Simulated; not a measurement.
Computed results, one entry a study.

## Stack of H-SnSn-H chair under honeycomb InSb, shifted by two thirds of the diagonal in a perpendicular field

The cell holds 6 atoms: 2 H, 2 Sn, 1 Sb and 1 In. Its edges and angles: a = 4.584 Å, b = 4.584 Å, c = 25.786 Å, α = 90.0°, β = 90.0°, γ = 120.0°. Regions: layer 1: H-SnSn-H chair, 4 atoms (2 H and 2 Sn); layer 2: honeycomb InSb, 2 atoms (1 Sb and 1 In). Vacuum lies along c.

| Property | Result |
| --- | --- |
| method | plane-wave DFT, PBEsol-D3(BJ), built-in PAW (and 9 further levels or steps) |
| program | unnamed code |
| settings of one run | cutoff 420 eV, 12×12×1 k-mesh, smearing width 0.05 eV, 2 layers, PAW set soft 2 |
| cost | 17 runs, 7.7 min in all on 4 threads of Intel Xeon Platinum 8375C at 2.90GHz (Ice Lake), shared host (the runs of this entry) |
| notes | The program’s warnings: xc potential rough in thin density. Across the functionals the thickness runs from 8.10 to 8.37 Å; those runs use a coarser k-mesh, so they are to be compared with each other. Semilocal functionals give gaps that are too small, and excitons are not included. Spin-orbit coupling is left out, which matters for the bands of elements this heavy. |
| gap without field | 0.450 eV |
| ionisation energy, upper face | 4.19 eV |
| electron affinity, upper face | 3.74 eV |
| step between the vacuum levels | -0.680 eV |
| equivalent conductor thickness, atoms held | 8.26 Å |
| equivalent conductor thickness, LDA | 8.37 Å |
| equivalent conductor thickness, PBE | 8.26 Å |
| equivalent conductor thickness, r2SCAN | 8.15 Å |
| equivalent conductor thickness, HSE06 | 8.10 Å |

The induced dipole equals that of a perfect conductor 8.26 Å thick, while the outer atoms lie 7.79 Å apart; an out-of-plane ε follows only once a thickness t is chosen, by 1 − 1/ε = 8.26 Å / t. The two faces differ: the vacuum level above lies 0.68 eV lower than the one below.

[Hosts, paths, dates, database ids (printed as entryN), source tags and the programs' standing remarks are cut or masked in the printed files.]

[Maps of the electrostatic potential energy from the program leave out the sawtooth potential of an applied field or a dipole correction, so their vacuum need not be flat; planar profiles and work functions include it.]
